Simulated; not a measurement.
# GeCl2 (model cell, started as rutile): a soft mode frozen in

Which phase does GeCl2 (model cell, started as rutile) fall into along its unstable mode, and how much energy does it gain?

Main program and level: unnamed code; DFT r2SCAN, scalar-relativistic, plane waves, PAW.

The structure was built from a prototype and need not be the compound's stable phase.

## (1) Starting point

It takes space group P4_2/mnm (No. 136, tetragonal). Conventional cell: a = 6.321 Å, b = 6.321 Å, c = 3.945 Å, α = 90.00°, β = 90.00°, γ = 90.00°. Nearest to Ge lie 6 Cl at 2.67 Å. Nearest to Cl lie 3 Ge at 2.67 Å. Farther neighbours and most contacts between anions are not listed.

## (2) Response at finite wavevector

The cell comes from relaxations at this level that are not shown. The mesh has a single point along some directions, so zone-edge points there are not solved. Linear response on a 1×1×2 q mesh gives force constants as far as a supercell of that size would, and the tensors from the zone-centre run are typed in so that the long-range dipole term is interpolated apart.

input.yaml

```yaml
crystal:
  lattice:
    - [6.3207850091, 0.0, 0.0]
    - [0.0, 6.3207850091, 0.0]
    - [0.0, 0.0, 3.9452370847]
  atoms:
    - { symbol: Ge, position: [0.0, 0.0, 0.0] }
    - { symbol: Ge, position: [0.5, 0.5, 0.5] }
    - { symbol: Cl, position: [0.2986439101, 0.2986439101, 0.0] }
    - { symbol: Cl, position: [0.7013560899, 0.7013560899, 0.0] }
    - { symbol: Cl, position: [0.7986439101, 0.2013560899, 0.5] }
    - { symbol: Cl, position: [0.2013560899, 0.7986439101, 0.5] }
kpoints:
  mp_grid: { grid: [4, 4, 8] }
hamiltonian:
  xc: r2scan
scf:
  occupations: { method: fixed }
output:
  eigenvalues: true
phonons:
  method: dfpt
  qmesh: [1, 1, 2]
  temperatures: { t_max: 1000, t_step: 50 }
  qpath:
    path:
      - [[0.0, 0.0, 0.0], [0.0, 0.5, 0.0], [0.5, 0.5, 0.0], [0.0, 0.0, 0.0], [0.0, 0.0, 0.5], [0.0, 0.5, 0.5], [0.5, 0.5, 0.5], [0.0, 0.0, 0.5]]
      - [[0.0, 0.5, 0.0], [0.0, 0.5, 0.5]]
      - [[0.5, 0.5, 0.0], [0.5, 0.5, 0.5]]
    npoints: 10
  non_analytic_term:
    high_frequency_dielectric_tensor: [[5.5075, 0.0, 0.0], [0.0, 5.5075, 0.0], [0.0, 0.0, 5.1782]]
    born_effective_charges:
      - { species: Ge, tensor: [[4.0385, 0.7144, 0.0], [0.7144, 4.0385, 0.0], [0.0, 0.0, 4.1972]] }
      - { species: Ge, tensor: [[4.0385, -0.7144, 0.0], [-0.7144, 4.0385, 0.0], [0.0, 0.0, 4.1972]] }
      - { species: Cl, tensor: [[-2.0193, -1.7481, 0.0], [-1.7481, -2.0193, 0.0], [0.0, 0.0, -2.0986]] }
      - { species: Cl, tensor: [[-2.0193, -1.7481, 0.0], [-1.7481, -2.0193, 0.0], [0.0, 0.0, -2.0986]] }
      - { species: Cl, tensor: [[-2.0193, 1.7481, 0.0], [1.7481, -2.0193, 0.0], [0.0, 0.0, -2.0986]] }
      - { species: Cl, tensor: [[-2.0193, 1.7481, 0.0], [1.7481, -2.0193, 0.0], [0.0, 0.0, -2.0986]] }
    source: "zone-centre run at this cell"
```

The run is started by

```
$ dft run input.yaml --threads 8 --pin off --max-ram 14336MiB --backend cpu --events-out ev --progress --plain --runs-dir out
```

Numbers of over 12 decimals in the logs are rounded to 6 here.

What it wrote:

```text
Warning: phonons: the dynamical matrix that this run interpolates holds no multipole term above the dipole-dipole one, and a site of this crystal is no centre of inversion, so its interpolated transverse optical and acoustic branches and sound speeds can stay off near Gamma, and the density of states and the thermodynamics with them. What a run solves at a wave vector of phonons.qpoints, Gamma apart, where the deck admits one, is free of this, and under fd what a larger phonons.supercell samples
Engine: dft, aarch64-unknown-linux-gnu
Pseudopotentials: kind: paw
Pseudopotential: Ge, paw, valence charge 14, recommended cutoff 500 eV (meta_gga), Ge.paw
Pseudopotential: Cl, paw, valence charge 7, recommended cutoff 500 eV (meta_gga), Cl.paw
Functional definition: r2SCAN
  parameter k0 = 0.174
  parameter k1 = 0.065
  parameter a1 = 4.9479
  exchange = r2scan_x(k0 = k0, k1 = k1, a1 = a1)
  correlation = r2scan_c
Crystal: 6 atoms, lattice volume = 157.621 Å³
Basis set: ecut = 500 eV, 4059 PW (Γ), exchange–correlation on 240×240×150 points (125 copies of the dense FFT grid, shifted against one another)
Bands: 34, of which v1, the nominal top of the filled ones, is band 28 counted from 1 (27 counted from 0)
Symmetry: 16 space group operations
k-points: 68 of 128 (irreducible under 1 space group operation, time reversal used)
Non-local potential: Ge, projectors of the file, l = 0: 2, l = 1: 2, l = 2: 3, l = 3: 1
Non-local potential: Cl, projectors of the file, l = 0: 2, l = 1: 2, l = 2: 2
PAW form: soft (Blöchl's): semilocal exchange-correlation on the pseudo side does not see the compensation charge
PAW frozen core: Ge, regenerated for the run's functional (the file was generated under x = pbe(κ = 0.804, μ = 0.219515), c = pbe(β = 0.066725))
PAW frozen core: Cl, regenerated for the run's functional (the file was generated under x = pbe(κ = 0.804, μ = 0.219515), c = pbe(β = 0.066725))
PAW one-centre angular grid: Ge, 590 points (default); XC on 160 Gauss nodes
PAW one-centre angular grid: Cl, 302 points (default); XC on 160 Gauss nodes
Initial density: superposition of atomic densities (neutral atoms: chi_scale 0, normalization atom), corrected by the library's trained network
Initial wavefunctions: pseudopotential atomic-orbital guess
Functional: x = r2scan, c = r2scan; τ floored in thin density (d = 2e-4 eV/Å³)
SCF iter   1: F=—  HF=-12944.699734 eV  |F-HF|=—  |Δ(HF+E_count)|=         —  Δρ=4.69e-3  dr2=1.73e-2  dr2_τ=7.53e-3  ethr=1.77e-3  ⟨swp⟩=5.0  Hψ=8247  notcnv=0  defer=263
preconditioner: auto → Resta (q_TF=auto, 2.296 Å⁻¹)  ε∞=3.9  [insulator: Δε(μ)=2.165 eV  Ē_g=10.417 eV  n_scr=38 (ndim 8)  ℏωp=17.7 eV  f_vac=0.105  ε∞_Penn≈3.9]
SCF iter   2: F=—  HF=-12944.716385 eV  |F-HF|=—  |Δ(HF+E_count)|=   1.67e-2  Δρ=2.30e-3  dr2=6.37e-3  dr2_τ=1.29e-4  ethr=3.09e-5  ⟨swp⟩=2.0  Hψ=4904  notcnv=0  defer=266
SCF iter   3: F=—  HF=-12944.716246 eV  |F-HF|=—  |Δ(HF+E_count)|=   1.40e-4  Δρ=1.01e-3  dr2=1.31e-3  dr2_τ=2.81e-5  ethr=1.14e-5  ⟨swp⟩=2.3  Hψ=2703  notcnv=0  defer=270
SCF iter   4: F=—  HF=-12944.716270 eV  |F-HF|=—  |Δ(HF+E_count)|=   2.39e-5  Δρ=1.27e-4  dr2=1.60e-5  dr2_τ=1.01e-6  ethr=2.34e-6  ⟨swp⟩=2.0  Hψ=3286  notcnv=0  defer=270
SCF iter   5: F=—  HF=-12944.716282 eV  |F-HF|=—  |Δ(HF+E_count)|=   1.30e-5  Δρ=3.16e-5  dr2=2.93e-6  dr2_τ=3.71e-7  ethr=2.86e-8  ⟨swp⟩=2.0  Hψ=3420  notcnv=0  defer=116
SCF iter   6: F=—  HF=-12944.716356 eV  |F-HF|=—  |Δ(HF+E_count)|=   7.38e-5  Δρ=8.22e-6  dr2=2.28e-7  dr2_τ=2.92e-9  ethr=5.24e-9  ⟨swp⟩=2.0  Hψ=3149  notcnv=0  defer=116
SCF iter   7: F=—  HF=-12944.716356 eV  |F-HF|=—  |Δ(HF+E_count)|=   1.53e-7  Δρ=2.39e-6  dr2=1.45e-8  dr2_τ=3.23e-10  ethr=4.08e-10  ⟨swp⟩=2.0  Hψ=4100  notcnv=0  defer=116
SCF iter   8: F=—  HF=-12944.716356 eV  |F-HF|=—  |Δ(HF+E_count)|=   1.43e-8  Δρ=4.52e-7  dr2=3.51e-10  dr2_τ=1.30e-11  ethr=2.59e-11  ⟨swp⟩=2.0  Hψ=4100  notcnv=0  defer=116
SCF iter   9: F=—  HF=-12944.716356 eV  |F-HF|=—  |Δ(HF+E_count)|=  6.15e-10  Δρ=8.68e-8  dr2=1.53e-11  dr2_τ=8.31e-13  ethr=1.00e-12  ⟨swp⟩=2.0  Hψ=4100  notcnv=0  defer=116
SCF iter  10: F=-12944.716356 eV  HF=-12944.716356 eV  |F-HF|=0.00e0  |Δ(HF+E_count)|=  1.82e-11  Δρ=1.78e-8  dr2=6.40e-13  dr2_τ=2.72e-14  ethr=1.00e-12  ⟨swp⟩=11.5  Hψ=12102  notcnv=0
SCF 1 converged in 10 iterations: F = -12944.716356 eV  dr2 = 6.40e-13
  greatest PAW one-centre occupation: 0.998 electrons in one spin orbital (limit 2), on the Ge atom at site 0 (counted from 0), in its partial waves of l = 2
DFPT response loops at Γ: preconditioner auto → Resta (q_TF=auto, 2.296 Å⁻¹)  ε∞=5.2 (no band partly filled); β = 1.00, the filter's whole step (`scf.mixing.beta` (0.50) is not read by the response loops at its default; to damp them type it under 1.00, their step now; it binds the ground state too); Broyden in place of MSR1
NSCF: frozen V_eff on 30 k-points
NSCF: frozen V_eff on 100 k-points
DFPT response loops at q = (0, 0, -0.5) (fractional): mixed as the last ones told, above
SCF converged after 10 iterations
Free energy (F): -12944.716356 eV
Harris-Foulkes:  -12944.716356 eV  (|F-HF|=0.00e0)
Internal energy: -12944.716356 eV  (E = F + TS)
E sigma→0 (E₀):  -12944.716356 eV
Fermi energy:    3.298500 eV
--- Per-component energies (eV) ---
  E_band       = -545.813616
  E_kinetic    = 855.329851
  E_local      = -6642.206700  (includes V_loc(G=0)·N_el)
  E_nonlocal   = 937.986384
  E_hartree    = 2768.162021
  E_xc         = -551.045601
  E_vxc        = -669.939449  (∫ρ·V_xc dr)
  E_paw        = -6716.527123  (= ΣΔE_a)
  E_vpaw       = -599.493011  (= ΣTr[D̂ρ^β])
  E_aug_tail   = 0.000175  (compensation charges beyond the density's cutoff)
  E_vtau       = 36.185113  (kinetic-family band-sum trace: ∫τ·v_τ [+ j·A + Jᵃ·Aᵃ] dr)
  E_ewald      = -3593.698206
  E_core_change = -2.717159  (= ΣΔE_core)
  E_smearing   = -0.000000  (= −TS)
  E_closure    = -0.000000  (closes the sum)
  Σ components = -12944.716356   (vs F -12944.716356, Δ=0.00e0)
--- Band table (eV; the first three rows and the last of 68) ---
  k-point 0: bands = [... 24 lower, 1.2201, 1.2201, 1.6245, 3.1542, 5.6757, 5.6757, 6.3360, 8.2225, ... 2 higher]
  k-point 1: bands = [... 24 lower, 1.2006, 1.2006, 1.5628, 3.2864, 6.0615, 6.0615, 6.3477, 8.2420, ... 2 higher]
  k-point 2: bands = [... 24 lower, 1.0870, 1.3776, 1.5784, 3.2985, 6.5984, 6.8032, 6.8032, 8.2779, ... 2 higher]
  k-point 67: bands = [... 24 lower, 1.0435, 1.0435, 1.7832, 1.7832, 7.4029, 7.4029, 7.6137, 7.6137, ... 2 higher]
--- Phonons (Γ-DFPT): 4 representative perturbations + reference, on 68 of 128 k-points (Σ response iterations 29) ---
  k mesh reduced under 1 symmetry operation, with k and −k counted as one. Each operation leaves every solved perturbation unchanged. A smaller set is not considered because the functional reads the kinetic-energy density
  ASR residual: 1.314e-4 → 0.000e0 eV/Å²; symmetrization residual: 2.435e-5 eV/Å²
  ASR residual per site (eV/Å²): 1.31e-4 1.31e-4 1.38e-5 1.38e-5 1.38e-5 1.38e-5
  Γ frequencies (cm⁻¹): -100.87 -100.87 -98.53 -19.14 0.00 0.00 0.00 16.50 70.51 77.90 77.90 106.97 150.37 150.37 177.68 177.68 199.12 246.93
--- Phonons (arbitrary-q DFPT): 2 irreducible q on the 1×1×2 mesh ---
  q = [0.0000, 0.0000, 0.0000] (star 1, of the zone-centre solve; hermiticity 1.33e-5, symmetrization 3.36e-8): -100.87 -100.87 -98.53 -19.14 0.00 0.00 0.00 16.50 70.51 77.90 77.90 106.97 150.37 150.37 177.68 177.68 199.12 246.93
  q = [0.0000, 0.0000, -0.5000] (star 1, 4 solved perturbations in 170 linear systems a pass and spin channel, the states on 50 of 128 k-point pairs; hermiticity 1.68e-6, symmetrization 1.70e-12): -104.71 -104.71 64.15 64.15 76.17 76.17 79.47 79.47 84.11 84.11 123.56 123.56 136.92 136.92 141.84 141.84 209.56 209.56
  sum rule: each row above includes the acoustic sum rule's correction from the zone centre's row sums; it moved no ω² by more than (0.73 cm⁻¹)²
  mesh force constants: q→R imaginary residual 0.00e0; ASR residual 1.314e-4 → 0.000e0 eV/Å²; symmetrization residual 1.998e-15 eV/Å²
  interpolated dispersion: 94 rows × 18 modes
  density of states and harmonic sums: on the 10×10×16 q-mesh, interpolated from the force constants of a 1×1×2 supercell (with the dipole–dipole term of supplied tensors)
  largest difference from the sums on the solved wave vectors: F 4.05e-1 eV, S 5.71e-4 and C_V 1.65e-4 eV/K
  zero-point energy: 0.110428 eV/cell   skipped modes (ω ≤ 0): 501, of them read as no rigid motion or as one in doubt: 498 (2.582e0 modes/cell left out, lowest -104.71 cm⁻¹)   left out of the sums: 1.44e-1 of the cell's modes: C_V's classical limit lies that fraction below 3 k_B per atom; for a crystal, a wire or a layer, F and S can be off by more, and a phonons.interpolated_qmesh denser along its periods is the remedy for the sampling
```

Elapsed: 4.8 min, on 8 threads of Arm Neoverse N1, shared host; peak memory 3.6 GiB.

This step gave:

```
gap on the k-mesh                                             : 2.197 eV
volume per atom                                               : 26.27 Å³
sum-rule residual before enforcement                          : 1.31e-4 eV/Å²
point group                                                   : 4/mmm
highest optical mode at the zone centre (no LO-TO term)       : 246.9 cm⁻¹
lowest optical zone-centre mode                               : -100.9 cm⁻¹
lowest mode on the q mesh (acoustic modes at Γ apart)         : -104.7 cm⁻¹
highest frequency at a solved wavevector (no LO-TO term at Γ) : 246.9 cm⁻¹
```

Frequencies (cm⁻¹) solved at each irreducible wavevector; negative means imaginary. Frequencies by wavevector, by row:

| q in reciprocal lattice units | star | mode 1 | mode 2 | mode 3 | mode 4 | mode 16 | mode 17 | mode 18 |
| --- | --- | --- | --- | --- | --- | --- | --- | --- |
| 0 0 0 | 1 | -100.9 | -100.9 | -98.5 | -19.1 | 177.7 | 199.1 | 246.9 |
| 0 0 -0.5 | 1 | -104.7 | -104.7 | 64.2 | 64.2 | 141.8 | 209.6 | 209.6 |

Symmetry leaves 2 wavevectors to solve. The lowest mode among them, the acoustic zeros apart, lies at q = (0, 0, -0.5) and is imaginary, 104.7i cm⁻¹, so the energy falls along it.

## (3) The mode frozen in, largest atomic shift 0 Å

The mode followed lies at q = (0, 0, -0.5) with frequency 104.7i cm⁻¹ and is 2-fold degenerate, the softest among the wavevectors solved. At small amplitude the distorted cell has space group no. 92 by a symmetry search on the positions. The undistorted cell that holds it gives the zero of energy on the same k mesh.

System of this step: GeCl2 (model cell, started as rutile). Symmetry: P4_2/mnm, No. 136, tetragonal system. The conventional cell has a = 6.321 Å, b = 6.321 Å, c = 3.945 Å, α = 90.00°, β = 90.00°, γ = 90.00°. Nearest to Ge lie 6 Cl at 2.67 Å. Cl has 3 Ge at 2.67 Å nearest. Farther neighbours and most contacts between anions are not listed.

input.yaml

```yaml
crystal:
  lattice:
    - [6.3207850091, 0.0, 0.0]
    - [0.0, 6.3207850091, 0.0]
    - [0.0, 0.0, 7.8904741693]
  atoms:
    - { symbol: Ge, position: [0.0, 0.0, 0.0] }
    - { symbol: Ge, position: [0.0, 0.0, 0.5] }
    - { symbol: Ge, position: [0.5, 0.5, 0.25] }
    - { symbol: Ge, position: [0.5, 0.5, 0.75] }
    - { symbol: Cl, position: [0.2986439101, 0.2986439101, 0.0] }
    - { symbol: Cl, position: [0.2986439101, 0.2986439101, 0.5] }
    - { symbol: Cl, position: [0.7013560899, 0.7013560899, 0.0] }
    - { symbol: Cl, position: [0.7013560899, 0.7013560899, 0.5] }
    - { symbol: Cl, position: [0.7986439101, 0.2013560899, 0.25] }
    - { symbol: Cl, position: [0.7986439101, 0.2013560899, 0.75] }
    - { symbol: Cl, position: [0.2013560899, 0.7986439101, 0.25] }
    - { symbol: Cl, position: [0.2013560899, 0.7986439101, 0.75] }
kpoints:
  mp_grid: { grid: [4, 4, 4] }
hamiltonian:
  xc: r2scan
scf:
  occupations: { method: gaussian, width: 0.02 }
output:
  forces: true
  stress: true
  eigenvalues: true
```

What it wrote:

```text
[...]
Crystal: 12 atoms, lattice volume = 315.243 Å³
Basis set: ecut = 500 eV, 8073 PW (Γ), exchange–correlation on 192×192×240 points (64 copies of the dense FFT grid, shifted against one another)
Bands: 68, of which v1, the nominal top of the filled ones, is band 56 counted from 1 (55 counted from 0)
Symmetry: 32 space group operations
[...]
k-points: 18 of 64
[...]
k-point 0: bands = [... 52 lower, 1.6245, 2.3669, 2.3669, 3.1542, 5.6757, 5.6757, 6.3360, 7.5542, ... 5 higher]
  k-point 1: bands = [... 52 lower, 1.5628, 1.9151, 2.9113, 3.2864, 6.0615, 6.0615, 6.3477, 7.1592, ... 5 higher]
  k-point 2: bands = [... 52 lower, 1.5784, 1.5784, 3.2985, 3.2985, 6.5984, 6.5984, 6.8032, 6.8032, ... 5 higher]
  k-point 17: bands = [... 52 lower, 2.1826, 2.1826, 2.1826, 2.1826, 7.1466, 7.1466, 7.1466, 7.1466, ... 5 higher]
[key lines of the parts left out:]
SCF converged after 7 iterations
Free energy (F): -25889.432713 eV
Fermi energy:    4.396802 eV
P = ⅓ Tr σ = 0.0017 GPa (0.017 kbar)
```

The job ended after 11 s (8 threads; peak memory 2.1 GiB).

Numbers from this step:

* pressure: 0.001652 GPa
* energy from the undistorted cell: 0 meV/atom

At this level the gap is 2.20 eV on the k-mesh of the self-consistent run, which can miss the band edges.

## (4) The mode frozen in, largest atomic shift 0.22 Å

The atoms are moved along the unstable eigenvector, the largest shift by 0.22 Å, with the cell fixed.

input.yaml

```yaml
crystal:
  lattice:
    - [6.3207850091, 0.0, 0.0]
    - [0.0, 6.3207850091, 0.0]
    - [0.0, 0.0, 7.8904741693]
  atoms:
    - { symbol: Ge, position: [-0.0191294813, 0.0191294813, 0.0] }
    - { symbol: Ge, position: [0.0191294813, -0.0191294813, 0.5] }
    - { symbol: Ge, position: [0.4808705187, 0.4808705187, 0.25] }
    - { symbol: Ge, position: [0.5191294813, 0.5191294813, 0.75] }
    - { symbol: Cl, position: [0.2916012524, 0.3056865678, 0.0267158085] }
    - { symbol: Cl, position: [0.3056865678, 0.2916012524, 0.4732841915] }
    - { symbol: Cl, position: [0.6943134322, 0.7083987476, -0.0267158085] }
    - { symbol: Cl, position: [0.7083987476, 0.6943134322, 0.5267158085] }
    - { symbol: Cl, position: [0.7916012524, 0.1943134322, 0.2232841915] }
    - { symbol: Cl, position: [0.8056865678, 0.2083987476, 0.7767158085] }
    - { symbol: Cl, position: [0.1943134322, 0.7916012524, 0.2767158085] }
    - { symbol: Cl, position: [0.2083987476, 0.8056865678, 0.7232841915] }
kpoints:
  mp_grid: { grid: [4, 4, 4] }
hamiltonian:
  xc: r2scan
scf:
  occupations: { method: gaussian, width: 0.02 }
output:
  forces: true
  stress: true
  eigenvalues: true
```

What it wrote:

```text
[...]
Crystal: 12 atoms, lattice volume = 315.243 Å³
Basis set: ecut = 500 eV, 8073 PW (Γ), exchange–correlation on 192×192×240 points (64 copies of the dense FFT grid, shifted against one another)
Bands: 68, of which v1, the nominal top of the filled ones, is band 56 counted from 1 (55 counted from 0)
Symmetry: 8 space group operations
[...]
k-points: 18 of 64
[...]
k-point 0: bands = [... 52 lower, 1.5102, 2.1866, 2.1866, 3.3607, 6.0117, 6.0117, 6.2504, 7.1643, ... 5 higher]
  k-point 1: bands = [... 52 lower, 1.4612, 1.7554, 2.8331, 3.4342, 6.2331, 6.2553, 6.3551, 7.1179, ... 5 higher]
  k-point 2: bands = [... 52 lower, 1.5190, 1.5190, 3.3306, 3.3306, 6.3735, 6.3735, 6.8953, 6.8953, ... 5 higher]
  k-point 17: bands = [... 52 lower, 2.1981, 2.1981, 2.1981, 2.1981, 7.0956, 7.0956, 7.0956, 7.0956, ... 5 higher]
[key lines of the parts left out:]
SCF converged after 7 iterations
Free energy (F): -25889.672152 eV
Fermi energy:    4.539789 eV
P = ⅓ Tr σ = 1.8501 GPa (18.501 kbar)
```

The job ended after 14 s (8 threads; peak memory 1.7 GiB; 1.7 min of CPU time).

This step gave:

```yaml
pressure: 1.850 GPa
gap_on_the_k_mesh: 2.211 eV
energy_from_the_undistorted_cell: -19.95 meV/atom
```

The energy, extrapolated to zero smearing, is -19.95 meV/atom against the undistorted cell.

The run ends at a pressure of 1.85 GPa, with forces up to 0.12 eV/Å.

## (5) Energy along the mode, all amplitudes (two of the runs are shown above)

An imaginary frequency means negative curvature, so the energy should fall and then rise again as anharmonic terms take over.

Numbers from this step:

```yaml
depth_at_the_lowest_point_sampled: 19.95 meV/atom
largest_atomic_shift_at_that_point: 0.22 Å
```

The energy from the parent by largest atomic shift:

| largest atomic shift (Å) | energy from the parent (meV/atom) |
| --- | --- |
| 0.000 | 0 |
| 0.040 | -1.21 |
| 0.080 | -4.62 |
| 0.140 | -12.2 |
| 0.220 | -20.0 |
| 0.320 | -3.15 |
| 0.450 | 136 |

Displacement at unit largest shift by atom:

| atom | x (Å) | y (Å) | z (Å) | size |
| --- | --- | --- | --- | --- |
| Ge1 | -0.550 | 0.550 | 0.000 | 0.778 |
| Ge2 | 0.550 | -0.550 | 0.000 | 0.778 |
| Ge3 | -0.550 | -0.550 | 0.000 | 0.778 |
| Ge4 | 0.550 | 0.550 | 0.000 | 0.778 |
| Cl5 | -0.202 | 0.202 | 0.958 | 1.000 |
| Cl6 | 0.202 | -0.202 | -0.958 | 1.000 |
| Cl7 | -0.202 | 0.202 | -0.958 | 1.000 |
| Cl8 | 0.202 | -0.202 | 0.958 | 1.000 |
| Cl9 | -0.202 | -0.202 | -0.958 | 1.000 |
| Cl10 | 0.202 | 0.202 | 0.958 | 1.000 |
| Cl11 | -0.202 | -0.202 | 0.958 | 1.000 |
| Cl12 | 0.202 | 0.202 | -0.958 | 1.000 |

The lowest of the steps tried is at 0.22 Å, 20.0 meV/atom below the parent; the bottom of the well need not coincide with a step.

(Continued in part 2 of 2.)

[Logs are printed without paths, hosts, clocks, repeated set-up lines and the standing remarks that a program may print on its own settings, such as how far it seeks lower states.]

[Hosts, paths, dates, database ids (printed as entryN), source tags and the programs' standing remarks are cut or masked in the printed files.]
